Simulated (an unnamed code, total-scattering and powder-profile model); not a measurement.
# What does this PDF say?

The sample is crystalline MgV2. Simulated PDF in the usual small-box form: Gaussian pair peaks weighted by bi bj/⟨b⟩² (atomic numbers for X-rays), the baseline −4πρ₀r, resolution damping and a Fourier cut at Qmax. Settings: X-ray weights (bi = Z), Uiso V 0.0061, Mg 0.0087 Å², Qmax 20 Å⁻¹, Qdamp 0.06 Å⁻¹, Qbroad 0.017 Å⁻¹, δ₂ 1 Å², r up to 12.0 Å.

| r (Å) | G (Å⁻²) |
| --- | --- |
| 0.90 | -0.72 |
| 1.10 | -0.92 |
| 1.20 | -0.97 |
| 1.40 | -1.19 |
| 1.50 | -1.21 |
| 1.70 | -1.45 |
| 1.80 | -1.45 |
| 2.00 | -1.71 |
| 2.20 | -1.60 |
| 2.30 | -0.34 |
| 2.50 | 0.76 |
| 2.60 | -0.05 |
| 2.80 | 8.13 |
| 3.00 | 2.24 |
| 3.10 | -1.65 |
| 3.30 | -2.66 |
| 3.40 | -2.70 |
| 3.60 | -0.64 |
| 3.70 | 0.13 |
| 3.90 | -2.35 |
| 4.10 | -3.26 |
| 4.20 | -2.70 |
| 4.40 | 3.10 |
| 4.50 | 2.82 |
| 4.70 | -0.10 |
| 4.80 | 3.38 |
| 5.00 | 2.60 |
| 5.20 | -0.96 |
| 5.30 | -2.04 |
| 5.50 | -1.19 |
| 5.60 | 0.61 |
| 5.80 | 2.43 |
| 6.00 | 1.48 |
| 6.10 | -1.34 |
| 6.30 | -4.48 |
| 6.40 | -2.91 |
| 6.60 | 0.77 |
| 6.70 | 0.03 |
| 6.90 | -0.78 |
| 7.10 | 0.09 |
| 7.20 | 0.88 |
| 7.40 | 2.21 |
| 7.50 | 2.67 |
| 7.70 | 2.91 |
| 7.90 | -0.47 |
| 8.00 | -2.34 |
| 8.20 | -3.20 |
| 8.30 | -3.43 |
| 8.50 | 0.51 |
| 8.60 | 1.78 |
| 8.80 | -0.53 |
| 9.00 | 1.44 |
| 9.10 | 0.41 |
| 9.30 | -2.41 |
| 9.40 | -1.32 |
| 9.60 | 4.07 |
| 9.70 | 4.18 |
| 9.90 | 0.04 |
| 10.10 | -0.17 |
| 10.20 | -0.92 |
| 10.40 | -1.22 |
| 10.50 | 0.05 |
| 10.70 | -0.94 |
| 10.90 | -3.02 |
| 11.00 | -1.11 |
| 11.20 | 1.43 |
| 11.30 | 0.71 |
| 11.50 | 0.41 |
| 11.60 | 0.68 |
| 11.80 | 2.61 |

**Question.** Assign the peaks at low r and give the coordination.

| maximum (Å) | G (Å⁻²) | heaviest pairs near it |
| --- | --- | --- |
| 2.43 | 1.4 | V–V 2.425 Å, 2 per V on average |
| 2.84 | 8.7 | V–Mg 2.725 to 2.887 Å, 5 per V on average; V–V 2.822 to 2.863 Å, 5 per V on average |
| 3.70 | 0.1 | V–Mg 3.648 Å, 2 per V on average; V–V 3.752 Å, 2 per V on average |

Weights bi bj/⟨b⟩² an atom pair: V–V 1.42, V–Mg 0.74, Mg–Mg 0.39.

Further pairs under 3.3 Å, not among the heaviest above: Mg–Mg 2.425 Å, 2 per Mg.

Below the shortest distance G follows −4πρ₀r with ρ₀ = 0.0678 Å⁻³, a slope of -0.852 Å⁻³. The cut at Qmax adds ripples of period 2π/Qmax = 0.31 Å.

The structure:

Space group Immm (no. 71), a = 2.4255 Å, b = 4.3898 Å, c = 8.3123 Å.

| site | atom | x | y | z |
| --- | --- | --- | --- | --- |
| 4i | V | 1/2 | 1/2 | 0.1722 |
| 2a | Mg | 0 | 0 | 0 |

A made-up structure: cell and coordinates come from a PBEsol relaxation of a made-up starting structure.

Measured cost: 1.9 min on 4 threads of AMD EPYC 7B13 (Zen 3), shared host (unnamed code, cell relaxation, PBEsol, spin-polarised, MgV2, 6 atoms, k-mesh 5×5×8, cutoff 420 eV).

[A formula made up here can match a known compound.]
